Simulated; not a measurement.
**2H-WSSe bilayer (AA) in a perpendicular field**

What dipole does a perpendicular field induce in the 2H-WSSe bilayer (AA), and does the gap follow? A positive field points along +c.

Program: an electronic-structure code. Level of theory: plane-wave DFT, PBE-D3(BJ), built-in PAW, in the first sound run; inputs show where later runs differ. Results are calculated unless marked as measured.

### 1. The starting structure

The cell holds 6 atoms: 2 Se, 2 W and 2 S. Its edges and angles: a = 3.250 Å, b = 3.250 Å, c = 28.260 Å, α = 90.0°, β = 90.0°, γ = 120.0°. Regions: layer 1: 2H-WSSe, 3 atoms (1 Se, 1 W and 1 S); layer 2: 2H-WSSe, 3 atoms (1 Se, 1 W and 1 S). Vacuum lies along c.

### 2. Relaxing the slab

The starting cell is a guess, so the in-plane lattice and the atoms are relaxed first, with the slab cut off from its images along the normal. The program lengthens the vector along the normal by itself, so c and the volume that it reports differ from the typed ones.

File input.yaml:

```yaml
crystal:
  lattice:
    - [3.25, 0.0, 0.0]
    - [-1.625, 2.8145825623, 0.0]
    - [0.0, 0.0, 28.2596256168]
  atoms:
    - { symbol: Se, position: [0.3333333333, 0.6666666667, 0.3184755567] }
    - { symbol: W, position: [0.0, 0.0, 0.3860886228] }
    - { symbol: S, position: [0.3333333333, 0.6666666667, 0.4460360862] }
    - { symbol: Se, position: [0.3333333333, 0.6666666667, 0.5539639138] }
    - { symbol: W, position: [0.0, 0.0, 0.6215769798] }
    - { symbol: S, position: [0.3333333333, 0.6666666667, 0.6815244433] }
  periodic: [true, true, false]
kpoints:
  mp_grid: { grid: [12, 12, 1] }
hamiltonian:
  xc: pbe
  dispersion: d3bj
scf:
  occupations: { method: fermi_dirac, width: 0.05 }
  convergence: { dr2_threshold: 1.0e-09 }
relax:
  f_tol: 0.004
  max_steps: 90
  cell: {}
output:
  write_potential: true
  write_density: true
  volumetric_format: npy
```

Command:

```sh
dft run input.yaml --threads 4 --pin off --max-ram 6144MiB --backend cpu --events-out ev --progress --plain --runs-dir out
```

Numbers of over 12 decimals in the logs are rounded to 6 here.

Log:

```text
Warning: crystal.periodic: the lattice vector that does not repeat stood 0.000° off the slab's normal, 28.260 Å along it as the deck builds it. The run solves the slab on a vector along the normal, 44.319 Å long, with every atom where it was (on the deck's vector they left 18.00 Å outside them, and the widest stretch free of ions among them is 3.05 Å). A fractional position that the run reports is one of the run's ce [...]
Warning: relax.cell: scf.convergence.dr2_threshold = 1e-9 eV is looser than the 1.46180155362e-10 eV advised for a relaxation that steers and ends on the stress (1e-10 eV for each atom of the cell: 6, times the square of relax.cell.stress_2d_tol = 0.05 N/m over 20.3 Å (the atoms' height at the walk's start and 5 Å past either face), 2.468e-2 GPa, over a crystal's default 0.05). What an SCF threshold leaves in a stress goes as its square root, and in the free energy as the threshold itself, and one threshold admits the most on a small cell: [figures from the program's tests cut] Set scf.convergence.dr2_threshold to 1.46180155362e-10 eV or tighter. [rest of the remark cut]
crystal.periodic: the lattice vector that does not repeat stood 0.000° off the slab's normal, 28.260 Å along it as the deck builds it. The run solves the slab on a vector along the normal, 44.319 Å long, with every atom where it was (on the deck's vector they left 18.00 Å outside them, and the widest stretch free of ions among them is 3.05 Å). A fractional position that the run reports is one of the run's cell, which [...]
Engine: dft, aarch64-unknown-linux-gnu
Pseudopotentials: kind: paw
Pseudopotential: Se, paw, valence charge 16, recommended cutoff 420 eV (normal), Se.paw
Pseudopotential: W, paw, valence charge 14, recommended cutoff 420 eV (normal), W.paw
Pseudopotential: S, paw, valence charge 6, recommended cutoff 420 eV (normal), S.paw
Functional definition: PBE
  parameter kappa = 0.804
  parameter beta = 0.066725
  exchange = pbe_x(kappa = kappa, mu = beta*pi^2/3)
  correlation = pbe_c(beta = beta)
Crystal: 6 atoms, lattice volume = 405.406 Å³
Basis set: ecut = 420 eV, 8081 PW (Γ), exchange–correlation on 48×48×600 points (8 copies of the dense FFT grid, shifted against one another)
Bands: 44, of which v1, the nominal top of the filled ones, is band 36 counted from 1 (35 counted from 0)
Symmetry: 6 space group operations
Space group: P3m1 (ITA 156), of the structure as read, at distance tolerance 7.4e-5 Å
k-points: 19 of 144 (time reversal used)
Non-local potential: Se, projectors of the file, l = 0: 2, l = 1: 2, l = 2: 3, l = 3: 1
Non-local potential: W, projectors of the file, l = 0: 3, l = 1: 2, l = 2: 2, l = 3: 1
Non-local potential: S, projectors of the file, l = 0: 2, l = 1: 2, l = 2: 2
PAW form: soft (Blöchl's): semilocal exchange-correlation on the pseudo side does not see the compensation charge
PAW one-centre angular grid: Se, 590 points (default); XC on 64 Gauss nodes
PAW one-centre angular grid: W, 590 points (default); XC on 64 Gauss nodes
PAW one-centre angular grid: S, 110 points (default); XC on 64 Gauss nodes
Initial density: superposition of atomic densities (neutral atoms: chi_scale 0, normalization atom), corrected by the library's trained network
Initial wavefunctions: pseudopotential atomic-orbital guess
Functional: x = pbe(κ = 0.804, μ = 0.219515), c = pbe(β = 0.066725)
SCF iter   1: F=—  HF=-33517.025980 eV  |F-HF|=—  |Δ(HF+E_count)|=         —  Δρ=3.37e-3  dr2=2.20e-1  ethr=1.77e-3  ⟨swp⟩=13.8  Hψ=4938  notcnv=0
preconditioner: auto → Resta (q_TF=auto, 2.045 Å⁻¹)  ε∞=3.0  [insulator: Δε(μ)=0.732 eV  Ē_g=7.773 eV  σ=0.050 eV  W_gap=1.00  n_scr=28 (ndim 8)  ℏωp=11.1 eV  f_vac=0.687  D(μ)=0.00/eV (n_scr^D=0)  ε∞_Penn≈3.0  vacuum switching on, ρ_ref=4.4e-3 e/Å³]
SCF iter   2: F=—  HF=-33517.053980 eV  |F-HF|=—  |Δ(HF+E_count)|=   2.80e-2  Δρ=3.44e-3  dr2=5.53e-1  ethr=3.06e-4  ⟨swp⟩=3.9  Hψ=1589  notcnv=0  defer=44  recentre
SCF iter   3: F=—  HF=-33517.017464 eV  |F-HF|=—  |Δ(HF+E_count)|=   3.65e-2  Δρ=1.92e-3  dr2=2.74e-2  ethr=3.06e-4  ⟨swp⟩=3.3  Hψ=1467  notcnv=0  defer=41
SCF iter   4: F=—  HF=-33517.021467 eV  |F-HF|=—  |Δ(HF+E_count)|=   4.00e-3  Δρ=7.29e-4  dr2=1.18e-2  ethr=3.81e-5  ⟨swp⟩=2.8  Hψ=1525  notcnv=0  defer=29
SCF iter   5: F=—  HF=-33517.020826 eV  |F-HF|=—  |Δ(HF+E_count)|=   6.41e-4  Δρ=2.48e-4  dr2=8.83e-4  ethr=1.64e-5  ⟨swp⟩=2.5  Hψ=1114  notcnv=0  defer=29
SCF iter   6: F=—  HF=-33517.020847 eV  |F-HF|=—  |Δ(HF+E_count)|=   2.08e-5  Δρ=1.55e-4  dr2=1.56e-4  ethr=1.23e-6  ⟨swp⟩=3.3  Hψ=1550  notcnv=0  defer=29
SCF iter   7: F=—  HF=-33517.020854 eV  |F-HF|=—  |Δ(HF+E_count)|=   6.68e-6  Δρ=8.59e-5  dr2=7.78e-5  ethr=2.17e-7  ⟨swp⟩=3.0  Hψ=1624  notcnv=0  defer=29
SCF iter   8: F=—  HF=-33517.020775 eV  |F-HF|=—  |Δ(HF+E_count)|=   7.89e-5  Δρ=2.66e-5  dr2=4.55e-6  ethr=1.08e-7  ⟨swp⟩=2.6  Hψ=1160  notcnv=0  defer=29
SCF iter   9: F=—  HF=-33517.020561 eV  |F-HF|=—  |Δ(HF+E_count)|=   2.14e-4  Δρ=1.13e-5  dr2=1.97e-6  ethr=6.33e-9  ⟨swp⟩=3.1  Hψ=1828  notcnv=0  defer=29
SCF iter  10: F=—  HF=-33517.020561 eV  |F-HF|=—  |Δ(HF+E_count)|=   1.04e-7  Δρ=5.05e-6  dr2=2.95e-7  ethr=2.74e-9  ⟨swp⟩=3.5  Hψ=1651  notcnv=0  defer=29
SCF iter  11: F=—  HF=-33517.020561 eV  |F-HF|=—  |Δ(HF+E_count)|=   6.32e-8  Δρ=3.92e-6  dr2=2.50e-7  ethr=4.10e-10  ⟨swp⟩=3.1  Hψ=1496  notcnv=0  defer=29
SCF iter  12: F=—  HF=-33517.020561 eV  |F-HF|=—  |Δ(HF+E_count)|=   6.01e-9  Δρ=1.08e-6  dr2=8.76e-9  ethr=3.47e-10  ⟨swp⟩=2.5  Hψ=1129  notcnv=0  defer=29
SCF iter  13: F=—  HF=-33517.020561 eV  |F-HF|=—  |Δ(HF+E_count)|=   1.11e-8  Δρ=3.53e-7  dr2=3.15e-9  ethr=1.22e-11  ⟨swp⟩=3.7  Hψ=1605  notcnv=0  defer=29
SCF iter  14: F=—  HF=-33517.020561 eV  |F-HF|=—  |Δ(HF+E_count)|=   1.71e-9  Δρ=3.19e-7  dr2=2.84e-9  ethr=4.38e-12  ⟨swp⟩=3.2  Hψ=1246  notcnv=0  defer=29
SCF iter  15: F=-33517.020561 eV  HF=-33517.020561 eV  |F-HF|=1.18e-9  |Δ(HF+E_count)|=  1.09e-10  Δρ=1.07e-7  dr2=9.56e-11  ethr=1.39e-12  ⟨swp⟩=10.3  Hψ=6332  notcnv=0
SCF 1 converged in 15 iterations: F = -33517.020561 eV  dr2 = 9.56e-11
  greatest PAW one-centre occupation: 1.000 electrons in one spin orbital (limit 2), on the Se atom at site 3 (counted from 0), in its partial waves of l = 2
relax step   1: F+E_penalty+E_count = -33517.02056146 eV  Δ(F+E_penalty+E_count) = +0.000e0 eV  max|allowed force component| = 3.054e0 eV/Å  Δτ_max = 0.0000 Å  P = -13.225 N/m  Ω = 405.406 Å³  fix = [c, alpha, beta]  reactions: c +0.000 N/m  (15 SCF iters, accepted)
Crystal: 6 atoms, lattice volume = 399.892 Å³
[...]
SCF iter  10: F=—  HF=-33518.160587 eV  |F-HF|=—  |Δ(HF+E_count)|=   6.74e-7  Δρ=8.80e-6  dr2=6.97e-7  ethr=2.22e-8  ⟨swp⟩=2.7  Hψ=1268  notcnv=0  defer=21
SCF iter  11: F=—  HF=-33518.160364 eV  |F-HF|=—  |Δ(HF+E_count)|=   2.23e-4  Δρ=3.13e-6  dr2=6.31e-8  ethr=9.68e-10  ⟨swp⟩=3.4  Hψ=1856  notcnv=0  defer=25
SCF iter  12: F=—  HF=-33518.160364 eV  |F-HF|=—  |Δ(HF+E_count)|=   4.63e-8  Δρ=1.20e-6  dr2=9.68e-9  ethr=8.76e-11  ⟨swp⟩=3.2  Hψ=1824  notcnv=0  defer=25
SCF iter  13: F=—  HF=-33518.160364 eV  |F-HF|=—  |Δ(HF+E_count)|=   9.55e-9  Δρ=8.04e-7  dr2=1.40e-8  ethr=1.34e-11  ⟨swp⟩=3.3  Hψ=1744  notcnv=0  defer=26
SCF iter  14: F=—  HF=-33518.160364 eV  |F-HF|=—  |Δ(HF+E_count)|=  4.07e-10  Δρ=3.06e-7  dr2=1.93e-9  ethr=1.34e-11  ⟨swp⟩=2.9  Hψ=1177  notcnv=0  defer=27
SCF iter  15: F=-33518.160364 eV  HF=-33518.160364 eV  |F-HF|=1.53e-10  |Δ(HF+E_count)|=  9.02e-10  Δρ=1.43e-7  dr2=3.22e-10  ethr=1.39e-12  ⟨swp⟩=13.1  Hψ=6248  notcnv=0
SCF 3 converged in 15 iterations: F = -33518.160364 eV  dr2 = 3.22e-10
relax step   3: F+E_penalty+E_count = -33518.16036411 eV  Δ(F+E_penalty+E_count) = -1.663e-2 eV  max|allowed force component| = 2.754e-1 eV/Å  Δτ_max = 0.1879 Å  P = -1.158 N/m  Ω = 398.591 Å³  energy of the carried Pulay correction = +2.908e-4 eV  fix = [c, alpha, beta]  reactions: c -0.000 N/m  (15 SCF iters, accepted)
[...]
relax step   4: F+E_penalty+E_count = -33518.17053063 eV  Δ(F+E_penalty+E_count) = -1.017e-2 eV  max|allowed force component| = 2.645e-2 eV/Å  Δτ_max = 0.0882 Å  P = -0.188 N/m  Ω = 397.905 Å³  energy of the carried Pulay correction = +3.204e-4 eV  fix = [c, alpha, beta]  reactions: c -0.000 N/m  (12 SCF iters, accepted)
[...]
relax step   5: F+E_penalty+E_count = -33518.17086285 eV  Δ(F+E_penalty+E_count) = -3.322e-4 eV  max|allowed force component| = 1.175e-2 eV/Å  Δτ_max = 0.0257 Å  P = -0.005 N/m  Ω = 397.617 Å³  energy of the carried Pulay correction = +3.328e-4 eV  fix = [c, alpha, beta]  reactions: c -0.000 N/m  (11 SCF iters, accepted)
[...]
relax step   6: F+E_penalty+E_count = -33518.17090022 eV  Δ(F+E_penalty+E_count) = -3.737e-5 eV  max|allowed force component| = 1.970e-3 eV/Å  Δτ_max = 0.0067 Å  P = +0.005 N/m  Ω = 397.598 Å³  energy of the carried Pulay correction = +3.336e-4 eV  fix = [c, alpha, beta]  reactions: c +0.000 N/m  (9 SCF iters, accepted)
Initial wavefunctions: pseudopotential atomic-orbital guess (no wavefunctions were taken with the density)
iter 1 solved again at ethr=1.76e-7 eV; its pass at ethr=3.10e-3 eV (dr2=1.27e-4 eV) is discarded
SCF iter   1: F=—  HF=-33518.170729 eV  |F-HF|=—  |Δ(HF+E_count)|=         —  Δρ=1.67e-5  dr2=1.62e-7  ethr=1.76e-7  ⟨swp⟩=7.1  Hψ=9633  notcnv=0
preconditioner: auto → Resta (q_TF=auto, 2.052 Å⁻¹)  ε∞=2.7  [insulator: Δε(μ)=1.094 eV  Ē_g=8.546 eV  σ=0.050 eV  W_gap=1.00  n_scr=28 (ndim 8)  ℏωp=11.2 eV  f_vac=0.692  D(μ)=0.00/eV (n_scr^D=0)  ε∞_Penn≈2.7  vacuum switching on, ρ_ref=5.3e-3 e/Å³]
SCF iter   2: F=—  HF=-33518.170516 eV  |F-HF|=—  |Δ(HF+E_count)|=   2.13e-4  Δρ=8.69e-6  dr2=4.60e-8  ethr=2.24e-10  ⟨swp⟩=4.9  Hψ=2556  notcnv=0
SCF iter   3: F=—  HF=-33518.170516 eV  |F-HF|=—  |Δ(HF+E_count)|=   3.09e-8  Δρ=1.87e-6  dr2=5.02e-8  ethr=6.39e-11  ⟨swp⟩=2.9  Hψ=1715  notcnv=0
SCF iter   4: F=—  HF=-33518.170516 eV  |F-HF|=—  |Δ(HF+E_count)|=   4.07e-9  Δρ=8.14e-7  dr2=5.62e-9  ethr=6.39e-11  ⟨swp⟩=3.0  Hψ=1309  notcnv=0
SCF iter   5: F=-33518.170516 eV  HF=-33518.170516 eV  |F-HF|=2.69e-10  |Δ(HF+E_count)|=    0.00e0  Δρ=3.38e-7  dr2=5.28e-10  ethr=1.39e-12  ⟨swp⟩=15.1  Hψ=7850  notcnv=0
SCF 7 converged in 5 iterations: F = -33518.170516 eV  dr2 = 5.28e-10
relax step   7: F+E_penalty+E_count = -33518.17051598 eV  Δ(F+E_penalty+E_count) = +3.842e-4 eV  max|allowed force component| = 1.983e-3 eV/Å  Δτ_max = 0.0000 Å  P = +0.010 N/m  Ω = 397.598 Å³  fix = [c, alpha, beta]  reactions: c +0.000 N/m  stress off target by 1.05e-2 N/m on what of the cell is left free  SCF on the basis re-selected at this cell (its energy is not comparable with the rows above)  (5 SCF iters)
basis re-selected at this cell: Δ(F+E_penalty+E_count) = +3.842e-4 eV, ΔP = +0.005 N/m vs the last step (what re-selecting the basis moved, of the pressure what is left beyond the Pulay correction that the steps carried, after the strain that the cell walked since its last selection, with what the two solves' SCF thresholds leave and, on support functions, any second-order correction that the steps lacked; it is no m [...]
WARN: The output density's exchange-correlation potential varies sharply where the density is thin. Do not read a vacuum level from v_tot or v_xc, or from such a field of the output density. On a cell that repeats whose density bears no net charge and no dipole along the vacuum's axis use v_es (v_loc + v_h of the components); under efield.dipole_correction with no amplitude use v_es + v_field, which holds any externa [...]
SCF converged after 5 iterations
Free energy (F): -33518.170516 eV
Harris-Foulkes:  -33518.170516 eV  (|F-HF|=2.69e-10)
Internal energy: -33518.170514 eV  (E = F + TS)
E sigma→0 (E₀):  -33518.170515 eV
Entropy (-TS):   -0.000002 eV (-0.000 meV/atom)
Fermi energy:    -4.535399 eV
--- Per-component energies (eV) ---
  E_band       = -2283.880224
  E_kinetic    = 1355.992751
  E_local      = -367923.314585  (includes V_loc(G=0)·N_el)
  E_nonlocal   = -1132.796577
  E_hartree    = 183045.372512
  E_xc         = -938.691421
  E_vxc        = -851.766928  (∫ρ·V_xc dr)
  E_paw        = -22148.501831  (= ΣΔE_a)
  E_vpaw       = 177.265234  (= ΣTr[D̂ρ^β])
  E_aug_tail   = -0.001323  (compensation charges beyond the density's cutoff)
  E_ewald      = 174225.971412
  E_disp       = -2.201451  (pairwise vdW)
  E_smearing   = -0.000002  (= −TS)
  E_closure    = 0.000000  (closes the sum)
  Σ components = -33518.170516   (vs F -33518.170516, Δ=0.00e0)
--- Forces (eV/Å), atoms counted from 1 ---
  atom   1  Se     0.00000000    -0.00000000    -0.00061267
  atom   2  W      0.00000000     0.00000000     0.00052120
  atom   3  S      0.00000000     0.00000000     0.00050331
  atom   4  Se     0.00000000    -0.00000000     0.00003800
  atom   5  W      0.00000000     0.00000000    -0.00198384
  atom   6  S      0.00000000     0.00000000     0.00152989
  max |Σ_I F_I| component: 4.10e-6 eV/Å
--- 2D stress c σ (N/m, compression-positive) ---
        0.010472       0.000000      -0.000000
        0.000000       0.010472      -0.000000
       -0.000000      -0.000000       0.000000
  P = ½ c Tr σ = 0.0105 N/m
--- Band table (eV; the first three rows and the last of 19) ---
  k-point 0: bands = [... 32 lower, -6.2639, -6.2639, -5.8069, -5.1153, -2.7599, -2.7599, -2.5116, -2.5116, ... 4 higher]
  k-point 1: bands = [... 32 lower, -6.4187, -6.3600, -5.7887, -5.1785, -2.9565, -2.8692, -2.7132, -2.4872, ... 4 higher]
  k-point 2: bands = [... 32 lower, -6.6860, -6.5651, -5.9897, -5.4382, -3.5464, -3.0291, -2.9587, -2.6393, ... 4 higher]
  k-point 18: bands = [... 32 lower, -8.1496, -7.3765, -5.7386, -5.0587, -3.9147, -3.2309, -2.7234, -1.9758, ... 4 higher]
  the weakly bound empty levels are not read free of the cell's end (no_gap_told)
--- Relaxed structure (6 steps of the walk, 6 accepted, 1 SCFs on fresh bases) ---
  F+E_penalty+E_count = -33518.17051598 eV   max|allowed force component| = 1.983e-3 eV/Å   (the final SCF, on the basis selected at the relaxed cell)
  cell:  # Å, volume = 397.5981 Å³
    - [3.218553, 0.0, 0]
    - [-1.609276, 2.787348, 0]
    - [0, 0, 44.319251]
  atoms:
    - { symbol: Se, position: [0.333333, 0.666667, 0.205067] }
    - { symbol: W, position: [0, -3.700743415524894e-17, 0.243858] }
    - { symbol: S, position: [0.333333, 0.666667, 0.278631] }
    - { symbol: Se, position: [0.333333, 0.666667, 0.359291] }
    - { symbol: W, position: [0, -3.700743415524894e-17, 0.398065] }
    - { symbol: S, position: [0.333333, 0.666667, 0.432888] }
```

Run time: 6 min. Hardware: 4 threads of Arm Neoverse N1, shared host; peak memory 0.88 GiB.

Step by step:

```tsv
step	energy less that of the first step (eV)	largest force component (eV/Å)	volume (Å³)
1	0.0000	3.0541	405.41
2	-1.1232	0.7663	399.89
3	-1.1398	0.2754	398.59
4	-1.1500	0.0265	397.90
5	-1.1503	0.0117	397.62
6	-1.1503	0.0020	397.60
7*	-1.1500	0.0020	397.60
```

Relaxation steps marked * repeat the geometry before them on a plane-wave basis chosen anew for their cell, so energy and pressure can jump there.

Forces are held to the 6 operations that the run works with; a distortion that breaks them can't arise in this run.

```tsv
cell as run	before	after	change
a (Å)	3.250	3.219	-1.0 %
b (Å)	3.250	3.219	-1.0 %
```

The atoms that moved most (Å, along periodic axes as changes of fractional coordinates times the final cell, across vacuum about the mean position):

```tsv
atom	dx	dy	dz	length
Se4	0.000	0.000	0.269	0.269
S3	0.000	0.000	-0.256	0.256
W2	0.000	0.000	-0.103	0.103
Se1	0.000	0.000	0.088	0.088
W5	0.000	0.000	0.076	0.076
S6	0.000	0.000	-0.074	0.074
```

Final coordinates:

```cif
data_structure
_symmetry_space_group_name_H-M 'P 1'
_symmetry_Int_Tables_number 1
_cell_length_a 3.2186
_cell_length_b 3.2186
_cell_length_c 44.3193
_cell_angle_alpha 90.000
_cell_angle_beta 90.000
_cell_angle_gamma 120.000
_cell_volume 397.60
loop_
_atom_site_label
_atom_site_type_symbol
_atom_site_fract_x
_atom_site_fract_y
_atom_site_fract_z
_atom_site_occupancy
Se1 Se 0.33333 0.66667 0.20507 1
W2 W 0.00000 0.00000 0.24386 1
S3 S 0.33333 0.66667 0.27863 1
Se4 Se 0.33333 0.66667 0.35929 1
W5 W 0.00000 0.00000 0.39806 1
S6 S 0.33333 0.66667 0.43289 1
```

The lattice constant a goes from 3.250 to 3.219 Å.

(Part 1 of 3 ends here.)

[Logs are printed without paths, hosts, clocks, repeated set-up lines and the standing remarks that a program may print on its own settings, such as how far it seeks lower states.]

[Hosts, paths, dates, database ids (printed as entryN), source tags and the programs' standing remarks are cut or masked in the printed files.]

[Maps of the electrostatic potential energy from the program leave out the sawtooth potential of an applied field or a dipole correction, so their vacuum need not be flat; planar profiles and work functions include it.]
